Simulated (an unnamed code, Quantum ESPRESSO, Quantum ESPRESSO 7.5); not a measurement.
# silicene, 3×3 cell, one Si replaced by C: simulated STM images

Wanted: constant-height and constant-current maps of silicene, 3×3 cell, one Si replaced by C.

Method: plane-wave DFT, PBE, GBRV ultrasoft pseudopotentials (geometry and cross-check by the unnamed code with PAW datasets; geometry under PBE), in Quantum ESPRESSO 7.5.

## 1. Set-up

The cell holds 18 atoms: 17 Si and 1 C. Cell: a = 11.610 Å, b = 11.610 Å, c = 15.450 Å, α = 90.0°, β = 90.0°, γ = 120.0°. It derives from Si. Vacuum lies along c.

This sheet is a model structure: its symmetry is held, and its stability is not tested here.

## 2. Geometry from the unnamed code

A relaxation in the unnamed code fixes the structure of this slab for the runs on it.

input.yaml

```yaml
crystal:
  lattice:
    - [11.61, 0.0, 0.0]
    - [-5.805, 10.0545549379, 0.0]
    - [0.0, 0.0, 15.45]
  atoms:
    - { symbol: Si, position: [0.2222222222, 0.1111111111, 0.4854368932] }
    - { symbol: Si, position: [0.2222222222, 0.4444444444, 0.4854368932] }
    - { symbol: Si, position: [0.2222222222, 0.7777777778, 0.4854368932] }
    - { symbol: Si, position: [0.5555555556, 0.1111111111, 0.4854368932] }
    - { symbol: Si, position: [0.5555555556, 0.4444444444, 0.4854368932] }
    - { symbol: Si, position: [0.5555555556, 0.7777777778, 0.4854368932] }
    - { symbol: Si, position: [0.8888888889, 0.1111111111, 0.4854368932] }
    - { symbol: Si, position: [0.8888888889, 0.4444444444, 0.4854368932] }
    - { symbol: Si, position: [0.8888888889, 0.7777777778, 0.4854368932] }
    - { symbol: C, position: [0.1111111111, 0.2222222222, 0.5145631068] }
    - { symbol: Si, position: [0.1111111111, 0.5555555556, 0.5145631068] }
    - { symbol: Si, position: [0.1111111111, 0.8888888889, 0.5145631068] }
    - { symbol: Si, position: [0.4444444444, 0.2222222222, 0.5145631068] }
    - { symbol: Si, position: [0.4444444444, 0.5555555556, 0.5145631068] }
    - { symbol: Si, position: [0.4444444444, 0.8888888889, 0.5145631068] }
    - { symbol: Si, position: [0.7777777778, 0.2222222222, 0.5145631068] }
    - { symbol: Si, position: [0.7777777778, 0.5555555556, 0.5145631068] }
    - { symbol: Si, position: [0.7777777778, 0.8888888889, 0.5145631068] }
kpoints:
  mp_grid: { grid: [3, 3, 1] }
hamiltonian:
  xc: pbe
scf:
  occupations: { method: fermi_dirac, width: 0.05 }
  convergence: { dr2_threshold: 1.0e-08 }
relax:
  f_tol: 0.02
output:
  write_potential: true
  write_density: true
  volumetric_format: npy
```

Command:

```sh
dft run input.yaml --threads 4 --pin off --max-ram 8192MiB --backend cpu --events-out ev --progress --plain --runs-dir out
```

Numbers of over 12 decimals in the logs are rounded to 6 here.

The log of the run:

```text
Engine: dft, aarch64-unknown-linux-gnu
Pseudopotentials: kind: paw
Pseudopotential: Si, paw, valence charge 4, recommended cutoff 420 eV (normal), Si.paw
Pseudopotential: C, paw, valence charge 4, recommended cutoff 420 eV (normal), C.paw
Functional definition: PBE
  parameter kappa = 0.804
  parameter beta = 0.066725
  exchange = pbe_x(kappa = kappa, mu = beta*pi^2/3)
  correlation = pbe_c(beta = beta)
Crystal: 18 atoms, lattice volume = 1803.531 Å³
Basis set: ecut = 420 eV, 35325 PW (Γ), exchange–correlation on 160×160×216 points (8 copies of the dense FFT grid, shifted against one another)
Bands: 54, of which v1, the nominal top of the filled ones, is band 36 counted from 1 (35 counted from 0)
Symmetry: 6 space group operations
Space group: P3m1 (ITA 156), of the structure as read, at distance tolerance 1.2e-4 Å
k-points: 3 of 9 (time reversal used)
Non-local potential: Si, projectors of the file, l = 0: 2, l = 1: 2, l = 2: 2
Non-local potential: C, projectors of the file, l = 0: 2, l = 1: 2, l = 2: 1
PAW form: soft (Blöchl's): semilocal exchange-correlation on the pseudo side does not see the compensation charge
PAW one-centre angular grid: Si, 110 points (default); XC on 64 Gauss nodes
PAW one-centre angular grid: C, 110 points (default); XC on 64 Gauss nodes
Initial density: superposition of atomic densities (neutral atoms: chi_scale 0, normalization atom), corrected by the library's trained network
Initial wavefunctions: pseudopotential atomic-orbital guess
Functional: x = pbe(κ = 0.804, μ = 0.219515), c = pbe(β = 0.066725)
SCF iter   1: F=—  HF=-11044.787264 eV  |F-HF|=—  |Δ(HF+E_count)|=         —  Δρ=1.46e-3  dr2=1.11e-1  ethr=1.77e-3  ⟨swp⟩=8.7  Hψ=964  notcnv=0  defer=3
preconditioner: auto → LDOS  [metal: Δε(μ)=0.048 eV  Ē_g=6.880 eV  σ=0.050 eV  W_gap=0.23  n_scr=108 (ndim 8)  ℏωp=7.4 eV  f_vac=0.671  D(μ)=3.52/eV (n_scr^D=2)  β→1.0]
SCF iter   2: F=—  HF=-11044.847285 eV  |F-HF|=—  |Δ(HF+E_count)|=   6.00e-2  Δρ=2.26e-3  dr2=2.95e-1  ethr=1.54e-4  ⟨swp⟩=3.0  Hψ=365  notcnv=0  defer=18
SCF iter   3: F=—  HF=-11044.815163 eV  |F-HF|=—  |Δ(HF+E_count)|=   3.21e-2  Δρ=6.48e-4  dr2=1.80e-2  ethr=1.54e-4  ⟨swp⟩=3.0  Hψ=289  notcnv=0  defer=18
SCF iter   4: F=—  HF=-11044.813115 eV  |F-HF|=—  |Δ(HF+E_count)|=   2.05e-3  Δρ=9.37e-5  dr2=6.96e-4  ethr=2.50e-5  ⟨swp⟩=2.3  Hψ=205  notcnv=0  defer=18
SCF iter   5: F=—  HF=-11044.813008 eV  |F-HF|=—  |Δ(HF+E_count)|=   1.07e-4  Δρ=2.22e-5  dr2=1.78e-5  ethr=9.67e-7  ⟨swp⟩=2.0  Hψ=235  notcnv=0  defer=18
SCF iter   6: F=—  HF=-11044.812791 eV  |F-HF|=—  |Δ(HF+E_count)|=   2.17e-4  Δρ=8.05e-6  dr2=2.30e-6  ethr=2.47e-8  ⟨swp⟩=2.0  Hψ=236  notcnv=0  defer=18
SCF iter   7: F=—  HF=-11044.812956 eV  |F-HF|=—  |Δ(HF+E_count)|=   1.65e-4  Δρ=2.58e-6  dr2=1.43e-7  ethr=3.19e-9  ⟨swp⟩=2.0  Hψ=260  notcnv=0  defer=18
SCF iter   8: F=—  HF=-11044.812957 eV  |F-HF|=—  |Δ(HF+E_count)|=   5.27e-7  Δρ=7.50e-7  dr2=1.69e-8  ethr=1.99e-10  ⟨swp⟩=2.7  Hψ=273  notcnv=0  defer=18
SCF iter   9: F=-11044.812957 eV  HF=-11044.812957 eV  |F-HF|=5.78e-9  |Δ(HF+E_count)|=   7.94e-8  Δρ=2.51e-7  dr2=4.27e-9  ethr=1.39e-11  ⟨swp⟩=9.3  Hψ=990  notcnv=0
SCF 1 converged in 9 iterations: F = -11044.812957 eV  dr2 = 4.27e-9
  greatest PAW one-centre occupation: 0.671 electrons in one spin orbital (limit 2), on the C atom at site 9 (counted from 0), in its partial waves of l = 0
relax step   1: F+E_penalty+E_count = -11044.81295664 eV  Δ(F+E_penalty+E_count) = +0.000e0 eV  max|allowed force component| = 2.995e0 eV/Å  Δτ_max = 0.0000 Å  (9 SCF iters, accepted)
Initial density: handed on by an earlier stage of this run
Initial wavefunctions: those handed on with the density
iter 1 solved again at ethr=1.46e-3 eV; its pass at ethr=3.10e-3 eV (dr2=1.05e0 eV) is discarded
SCF iter   1: F=—  HF=-11046.706214 eV  |F-HF|=—  |Δ(HF+E_count)|=         —  Δρ=6.52e-3  dr2=1.14e0  ethr=1.46e-3  ⟨swp⟩=1.0  Hψ=643  notcnv=0  defer=18
preconditioner: auto → LDOS  [insulator: Δε(μ)=0.377 eV  Ē_g=6.958 eV  σ=0.050 eV  W_gap=0.65  n_scr=108 (ndim 8)  ℏωp=7.4 eV  f_vac=0.655  D(μ)=2.97/eV (n_scr^D=2)  ε∞_Penn≈2.1  β→1.0]
SCF iter   2: F=—  HF=-11047.145675 eV  |F-HF|=—  |Δ(HF+E_count)|=   4.39e-1  Δρ=9.64e-3  dr2=4.09e0  ethr=1.46e-3  ⟨swp⟩=4.0  Hψ=373  notcnv=0  defer=18  recentre
SCF iter   3: F=—  HF=-11046.515897 eV  |F-HF|=—  |Δ(HF+E_count)|=   6.30e-1  Δρ=1.74e-3  dr2=7.16e-2  ethr=1.46e-3  ⟨swp⟩=3.0  Hψ=367  notcnv=0  defer=18
SCF iter   4: F=—  HF=-11046.505231 eV  |F-HF|=—  |Δ(HF+E_count)|=   1.07e-2  Δρ=2.49e-4  dr2=2.68e-3  ethr=9.94e-5  ⟨swp⟩=2.3  Hψ=279  notcnv=0  defer=18
SCF iter   5: F=—  HF=-11046.504897 eV  |F-HF|=—  |Δ(HF+E_count)|=   3.34e-4  Δρ=8.45e-5  dr2=4.05e-4  ethr=3.72e-6  ⟨swp⟩=2.0  Hψ=214  notcnv=0  defer=18
SCF iter   6: F=—  HF=-11046.504858 eV  |F-HF|=—  |Δ(HF+E_count)|=   3.93e-5  Δρ=2.08e-5  dr2=1.56e-5  ethr=5.62e-7  ⟨swp⟩=2.0  Hψ=216  notcnv=0  defer=18
SCF iter   7: F=—  HF=-11046.504655 eV  |F-HF|=—  |Δ(HF+E_count)|=   2.03e-4  Δρ=6.98e-6  dr2=1.38e-6  ethr=2.17e-8  ⟨swp⟩=2.0  Hψ=254  notcnv=0  defer=18
SCF iter   8: F=—  HF=-11046.504823 eV  |F-HF|=—  |Δ(HF+E_count)|=   1.68e-4  Δρ=1.90e-6  dr2=7.10e-8  ethr=1.91e-9  ⟨swp⟩=2.0  Hψ=226  notcnv=0  defer=18
SCF iter   9: F=—  HF=-11046.504823 eV  |F-HF|=—  |Δ(HF+E_count)|=   2.73e-7  Δρ=6.06e-7  dr2=1.15e-8  ethr=1.39e-11  ⟨swp⟩=9.3  Hψ=1063  notcnv=0
SCF iter  10: F=-11046.504823 eV  HF=-11046.504823 eV  |F-HF|=8.66e-10  |Δ(HF+E_count)|=   2.42e-8  Δρ=2.13e-7  dr2=2.90e-9  ethr=1.39e-11  ⟨swp⟩=9.0  Hψ=933  notcnv=0
SCF 2 converged in 10 iterations: F = -11046.504823 eV  dr2 = 2.90e-9
  greatest PAW one-centre occupation: 0.650 electrons in one spin orbital (limit 2), on the Si atom at site 8 (counted from 0), in its partial waves of l = 0
relax step   2: F+E_penalty+E_count = -11046.50482284 eV  Δ(F+E_penalty+E_count) = -1.692e0 eV  max|allowed force component| = 1.931e0 eV/Å  Δτ_max = 0.1978 Å  (10 SCF iters, accepted)
iter 1 solved again at ethr=1.77e-3 eV; its pass at ethr=3.10e-3 eV (dr2=1.27e0 eV) is discarded
SCF iter   1: F=—  HF=-11047.365950 eV  |F-HF|=—  |Δ(HF+E_count)|=         —  Δρ=7.44e-3  dr2=1.36e0  ethr=1.77e-3  ⟨swp⟩=1.0  Hψ=700  notcnv=0  defer=12
preconditioner: auto → LDOS  [insulator: Δε(μ)=0.521 eV  Ē_g=6.810 eV  σ=0.050 eV  W_gap=0.59  n_scr=108 (ndim 8)  ℏωp=7.3 eV  f_vac=0.655  D(μ)=2.81/eV (n_scr^D=2)  ε∞_Penn≈2.2  β→1.0]
SCF iter   2: F=—  HF=-11047.647535 eV  |F-HF|=—  |Δ(HF+E_count)|=   2.82e-1  Δρ=8.78e-3  dr2=2.91e0  ethr=1.77e-3  ⟨swp⟩=4.3  Hψ=430  notcnv=0  defer=12
SCF iter   3: F=—  HF=-11047.082818 eV  |F-HF|=—  |Δ(HF+E_count)|=   5.65e-1  Δρ=1.02e-3  dr2=2.56e-2  ethr=1.77e-3  ⟨swp⟩=3.0  Hψ=360  notcnv=0  defer=16
SCF iter   4: F=—  HF=-11047.079705 eV  |F-HF|=—  |Δ(HF+E_count)|=   3.11e-3  Δρ=1.92e-4  dr2=1.07e-3  ethr=3.56e-5  ⟨swp⟩=2.0  Hψ=278  notcnv=0  defer=18
SCF iter   5: F=—  HF=-11047.079766 eV  |F-HF|=—  |Δ(HF+E_count)|=   6.18e-5  Δρ=5.99e-5  dr2=1.80e-4  ethr=1.49e-6  ⟨swp⟩=2.0  Hψ=234  notcnv=0  defer=18
SCF iter   6: F=—  HF=-11047.079786 eV  |F-HF|=—  |Δ(HF+E_count)|=   1.98e-5  Δρ=2.00e-5  dr2=2.32e-5  ethr=2.50e-7  ⟨swp⟩=2.0  Hψ=204  notcnv=0  defer=18
SCF iter   7: F=—  HF=-11047.079696 eV  |F-HF|=—  |Δ(HF+E_count)|=   9.02e-5  Δρ=5.36e-6  dr2=5.55e-7  ethr=3.22e-8  ⟨swp⟩=2.0  Hψ=218  notcnv=0  defer=18
SCF iter   8: F=—  HF=-11047.079867 eV  |F-HF|=—  |Δ(HF+E_count)|=   1.71e-4  Δρ=1.99e-6  dr2=9.27e-8  ethr=7.71e-10  ⟨swp⟩=2.0  Hψ=275  notcnv=0  defer=18
SCF iter   9: F=—  HF=-11047.079868 eV  |F-HF|=—  |Δ(HF+E_count)|=   2.84e-7  Δρ=6.79e-7  dr2=1.54e-8  ethr=1.29e-10  ⟨swp⟩=2.0  Hψ=229  notcnv=0  defer=18
SCF iter  10: F=-11047.079868 eV  HF=-11047.079868 eV  |F-HF|=3.04e-9  |Δ(HF+E_count)|=   3.86e-8  Δρ=2.35e-7  dr2=3.39e-9  ethr=1.39e-11  ⟨swp⟩=9.0  Hψ=986  notcnv=0
SCF 3 converged in 10 iterations: F = -11047.079868 eV  dr2 = 3.39e-9
  greatest PAW one-centre occupation: 0.650 electrons in one spin orbital (limit 2), on the Si atom at site 4 (counted from 0), in its partial waves of l = 0
relax step   3: F+E_penalty+E_count = -11047.07986770 eV  Δ(F+E_penalty+E_count) = -5.750e-1 eV  max|allowed force component| = 8.249e-1 eV/Å  Δτ_max = 0.1950 Å  (10 SCF iters, accepted)
[...]
relax step   4: F+E_penalty+E_count = -11047.12686852 eV  Δ(F+E_penalty+E_count) = -4.700e-2 eV  max|allowed force component| = 1.523e-1 eV/Å  Δτ_max = 0.0825 Å  (8 SCF iters, accepted)
[...]
relax step   5: F+E_penalty+E_count = -11047.13352458 eV  Δ(F+E_penalty+E_count) = -6.656e-3 eV  max|allowed force component| = 2.520e-2 eV/Å  Δτ_max = 0.0381 Å  (8 SCF iters, accepted)
SCF iter   1: F=—  HF=-11047.135684 eV  |F-HF|=—  |Δ(HF+E_count)|=         —  Δρ=3.45e-4  dr2=2.25e-3  ethr=3.01e-5  ⟨swp⟩=3.3  Hψ=441  notcnv=0  defer=16
preconditioner: auto → LDOS  [insulator: Δε(μ)=0.413 eV  Ē_g=7.041 eV  σ=0.050 eV  W_gap=0.62  n_scr=108 (ndim 8)  ℏωp=7.4 eV  f_vac=0.655  D(μ)=2.93/eV (n_scr^D=2)  ε∞_Penn≈2.1  β→1.0]
SCF iter   2: F=—  HF=-11047.135635 eV  |F-HF|=—  |Δ(HF+E_count)|=   4.88e-5  Δρ=1.53e-4  dr2=1.28e-3  ethr=3.12e-6  ⟨swp⟩=2.0  Hψ=298  notcnv=0  defer=16
SCF iter   3: F=—  HF=-11047.135346 eV  |F-HF|=—  |Δ(HF+E_count)|=   2.89e-4  Δρ=5.13e-5  dr2=1.49e-4  ethr=1.78e-6  ⟨swp⟩=2.0  Hψ=225  notcnv=0  defer=16
SCF iter   4: F=—  HF=-11047.135325 eV  |F-HF|=—  |Δ(HF+E_count)|=   2.14e-5  Δρ=2.24e-5  dr2=2.47e-5  ethr=2.08e-7  ⟨swp⟩=2.0  Hψ=250  notcnv=0  defer=16
SCF iter   5: F=—  HF=-11047.135307 eV  |F-HF|=—  |Δ(HF+E_count)|=   1.74e-5  Δρ=3.81e-6  dr2=7.21e-7  ethr=3.42e-8  ⟨swp⟩=2.0  Hψ=217  notcnv=0  defer=16
SCF iter   6: F=—  HF=-11047.135485 eV  |F-HF|=—  |Δ(HF+E_count)|=   1.77e-4  Δρ=1.62e-6  dr2=6.49e-8  ethr=1.00e-9  ⟨swp⟩=2.0  Hψ=230  notcnv=0  defer=16
SCF iter   7: F=-11047.135485 eV  HF=-11047.135485 eV  |F-HF|=2.89e-8  |Δ(HF+E_count)|=   1.02e-7  Δρ=4.29e-7  dr2=5.21e-9  ethr=1.39e-11  ⟨swp⟩=9.7  Hψ=1057  notcnv=0
SCF 6 converged in 7 iterations: F = -11047.135485 eV  dr2 = 5.21e-9
  greatest PAW one-centre occupation: 0.648 electrons in one spin orbital (limit 2), on the Si atom at site 8 (counted from 0), in its partial waves of l = 0
relax step   6: F+E_penalty+E_count = -11047.13548467 eV  Δ(F+E_penalty+E_count) = -1.960e-3 eV  max|allowed force component| = 1.109e-2 eV/Å  Δτ_max = 0.0293 Å  (7 SCF iters, accepted)
NSCF: frozen V_eff on 3 k-points
the band table was solved once a step of the walk had ended and its energy, with any forces and stress, was formed, with the checks that follow a solve (1086 applications of the Hamiltonian). They found nothing against the state; the energy, forces and stress were not computed again (output.eigenvalues in the input reference)
SCF converged after 7 iterations
Free energy (F): -11047.135485 eV
Harris-Foulkes:  -11047.135485 eV  (|F-HF|=2.89e-8)
Internal energy: -11047.114159 eV  (E = F + TS)
E sigma→0 (E₀):  -11047.124822 eV
Entropy (-TS):   -0.021326 eV (-1.185 meV/atom)
Fermi energy:    -2.339768 eV
--- Per-component energies (eV) ---
  E_band       = -542.979247
  E_kinetic    = 736.794580
  E_local      = -8203.215299  (includes V_loc(G=0)·N_el)
  E_nonlocal   = 464.699198
  E_hartree    = 3663.847199
  E_xc         = -963.912219
  E_vxc        = -823.465237  (∫ρ·V_xc dr)
  E_paw        = -8813.145346  (= ΣΔE_a)
  E_vpaw       = -45.485995  (= ΣTr[D̂ρ^β])
  E_aug_tail   = 0.000114  (compensation charges beyond the density's cutoff)
  E_ewald      = 2067.817615
  E_smearing   = -0.021326  (= −TS)
  E_closure    = 0.000000  (closes the sum)
  Σ components = -11047.135485   (vs F -11047.135485, Δ=0.00e0)
--- Forces (eV/Å), atoms counted from 1 ---
  atom   1  Si    -0.00546747     0.00315665     0.00383334
  atom   2  Si     0.00000000    -0.00631330     0.00383334
  atom   3  Si    -0.00524064    -0.00302569     0.00219064
  atom   4  Si     0.00000000     0.00605137     0.00219064
  atom   5  Si     0.00615020     0.00355082    -0.00251933
  atom   6  Si     0.00524064    -0.00302569     0.00219064
  atom   7  Si     0.00546747     0.00315665     0.00383334
  atom   8  Si    -0.00615020     0.00355082    -0.00251933
  atom   9  Si     0.00000000    -0.00710164    -0.00251933
  atom  10  C     -0.00000000    -0.00000000    -0.01108743
  atom  11  Si     0.00092205     0.00984809     0.00050067
  atom  12  Si     0.00898972    -0.00412553     0.00050067
  atom  13  Si     0.00806767    -0.00572256     0.00050067
  atom  14  Si    -0.00092205     0.00984809     0.00050067
  atom  15  Si    -0.00000000    -0.00000000     0.00131321
  atom  16  Si    -0.00806767    -0.00572256     0.00050067
  atom  17  Si    -0.00000000    -0.00000000    -0.00372122
  atom  18  Si    -0.00898972    -0.00412553     0.00050067
  max |Σ_I F_I| component: 2.25e-5 eV/Å
--- Band table (eV) ---
  k-point 0: bands = [... 32 lower, -3.8132, -3.8132, -2.7289, -2.3144, -2.3144, -2.2833, -2.0588, -1.4740, ... 14 higher]
  k-point 1: bands = [... 32 lower, -3.6809, -3.5295, -3.1938, -3.0195, -1.9048, -1.7284, -1.6352, -1.4523, ... 14 higher]
  k-point 2: bands = [... 32 lower, -3.7504, -3.3664, -3.1707, -3.1607, -1.8407, -1.8194, -1.6677, -1.2418, ... 14 higher]
--- Relaxed structure (6 steps of the walk, 6 accepted, 0 SCFs on fresh bases) ---
  F+E_penalty+E_count = -11047.13548467 eV   max|allowed force component| = 1.109e-2 eV/Å
  atoms:
    - { symbol: Si, position: [0.205063, 0.128271, 0.491556] }
    - { symbol: Si, position: [0.205063, 0.410125, 0.491556] }
    - { symbol: Si, position: [0.221807, 0.777570, 0.486768] }
    - { symbol: Si, position: [0.555763, 0.111527, 0.486768] }
    - { symbol: Si, position: [0.554591, 0.443962, 0.489283] }
    - { symbol: Si, position: [0.555763, 0.777570, 0.486768] }
    - { symbol: Si, position: [0.923208, 0.128271, 0.491556] }
    - { symbol: Si, position: [0.889371, 0.443962, 0.489283] }
    - { symbol: Si, position: [0.889371, 0.778742, 0.489283] }
    - { symbol: C, position: [0.111111, 0.222222, 0.497890] }
    - { symbol: Si, position: [0.112366, 0.547358, 0.511701] }
    - { symbol: Si, position: [0.112366, 0.898342, 0.511701] }
    - { symbol: Si, position: [0.434991, 0.220967, 0.511701] }
    - { symbol: Si, position: [0.434991, 0.547358, 0.511701] }
    - { symbol: Si, position: [0.444444, 0.888889, 0.514440] }
    - { symbol: Si, position: [0.785976, 0.220967, 0.511701] }
    - { symbol: Si, position: [0.777778, 0.555556, 0.514642] }
    - { symbol: Si, position: [0.785976, 0.898342, 0.511701] }
```

The job ended after 48 s (4 threads of Arm Neoverse V1, shared host; peak memory 1.8 GiB; 3.1 min of CPU time).

The steps of the relaxation:

```
step  energy less that of the first step (eV)  largest force component (eV/Å)
   1                                   0.0000                          2.9950
   2                                  -1.6919                          1.9307
   3                                  -2.2669                          0.8249
   4                                  -2.3139                          0.1523
   5                                  -2.3206                          0.0252
   6                                  -2.3225                          0.0111
```

The atoms that moved most (Å):

```
atom      dx      dy      dz  length
 Si2   0.000  -0.345   0.095   0.358
 Si7   0.299   0.173   0.095   0.358
 Si1  -0.299   0.173   0.095   0.358
 C10   0.000   0.000  -0.258   0.258
Si18   0.040   0.095  -0.044   0.112
Si12  -0.040   0.095  -0.044   0.112
Si14  -0.062  -0.082  -0.044   0.112
Si13  -0.102  -0.013  -0.044   0.112
```

Final coordinates:

```cif
data_structure
_symmetry_space_group_name_H-M 'P 1'
_symmetry_Int_Tables_number 1
_cell_length_a 11.6100
_cell_length_b 11.6100
_cell_length_c 15.4500
_cell_angle_alpha 90.000
_cell_angle_beta 90.000
_cell_angle_gamma 120.000
_cell_volume 1803.53
loop_
_atom_site_label
_atom_site_type_symbol
_atom_site_fract_x
_atom_site_fract_y
_atom_site_fract_z
_atom_site_occupancy
Si1 Si 0.20506 0.12827 0.49156 1
Si2 Si 0.20506 0.41013 0.49156 1
Si3 Si 0.22181 0.77757 0.48677 1
Si4 Si 0.55576 0.11153 0.48677 1
Si5 Si 0.55459 0.44396 0.48928 1
Si6 Si 0.55576 0.77757 0.48677 1
Si7 Si 0.92321 0.12827 0.49156 1
Si8 Si 0.88937 0.44396 0.48928 1
Si9 Si 0.88937 0.77874 0.48928 1
C10 C 0.11111 0.22222 0.49789 1
Si11 Si 0.11237 0.54736 0.51170 1
Si12 Si 0.11237 0.89834 0.51170 1
Si13 Si 0.43499 0.22097 0.51170 1
Si14 Si 0.43499 0.54736 0.51170 1
Si15 Si 0.44444 0.88889 0.51444 1
Si16 Si 0.78598 0.22097 0.51170 1
Si17 Si 0.77778 0.55556 0.51464 1
Si18 Si 0.78598 0.89834 0.51170 1
```

The relaxation lowers the energy by 129 meV an atom.

Read from the output:

| Item | Value |
| --- | --- |
| free energy | -11047.1355 eV |
| energy at zero smearing | -11047.1248 eV |
| smearing term TS | 0.02133 eV |
| Fermi energy | -2.340 eV |
| symmetry operations | 6 |

(Continued in part 2 of 5.)

[Logs are printed without paths, hosts, clocks, repeated set-up lines and the standing remarks that a program may print on its own settings, such as how far it seeks lower states.]

[Hosts, paths, dates, database ids (printed as entryN), source tags and the programs' standing remarks are cut or masked in the printed files.]

[Maps of the electrostatic potential energy from the unnamed code leave out the sawtooth potential of an applied field or a dipole correction, so their vacuum need not be flat; planar profiles and work functions include it.]
